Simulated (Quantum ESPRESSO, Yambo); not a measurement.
Two runs on BaBr2 (1T monolayer).

The cell holds 3 atoms: 1 Ba and 2 Br. Its edges and angles: a = 4.968 Å, b = 4.968 Å, c = 17.000 Å, α = 90.0°, β = 90.0°, γ = 120.0°. Vacuum lies along c.

```xyz
3
Lattice="4.9675 0.0000 0.0000 -2.4838 4.3020 0.0000 0.0000 0.0000 17.0000" Properties=species:S:1:pos:R:3
Ba    0.0000    0.0000    8.5000
Br    0.0000    2.8680   10.0424
Br    2.4838    1.4340    6.9576
```

The structure was relaxed with PBE. The runs that relaxed it are not among those shown. Spin-orbit coupling is left out unless a run names it.

The first (Yambo, G0W0 on PBE, norm-conserving files, 6×6×1 mesh, 157 bands, screening to 74.8 eV, Godby-Needs plasmon pole) moved the gap on the mesh from 4.99 eV to 8.61 eV.

Q: What gap does the second give (Yambo, one-shot Hartree-Fock on PBE, norm-conserving files, 6×6×1 mesh, 157 bands, static)?

13.39 eV, that is +4.77 eV from the first. Without screening, exchange opens the gap far too much.

The many-body steps are scalar-relativistic: spin-orbit coupling is not in them.

Wall times in the study that this comes from, which may hold more runs than are used here (BaBr2, 3 atoms, cutoff 76 Ry), all on 4 MPI ranks of Arm Neoverse V2, shared host:

| program | run | level | k-mesh | bands | screening cutoff | frequencies | wall time |
| --- | --- | --- | --- | --- | --- | --- | --- |
| Quantum ESPRESSO's pw.x | SCF | PBE | 9×9×1 | – | – | – | 45 s |
| Quantum ESPRESSO's pw.x | states at fixed density | PBE | 6×6×1 | 313 | – | – | 3.9 min |

Each time is that of one step. Some steps read the files of earlier runs, which need not all be listed here.

[Paths, hosts, dates, memory and timing lines, banners, echoed tables and standing remarks are left out of the program output.]

[Logs are printed without paths, hosts, clocks, repeated set-up lines and the standing remarks that a program may print on its own settings, such as how far it seeks lower states.]

[Runs of the session that timed out or met a known fault of the program may be left out.]

[Hosts, paths, dates, database ids (printed as entryN), source tags and the programs' standing remarks are cut or masked in the printed files.]

[This study's Quantum ESPRESSO runs used version 7.5.]
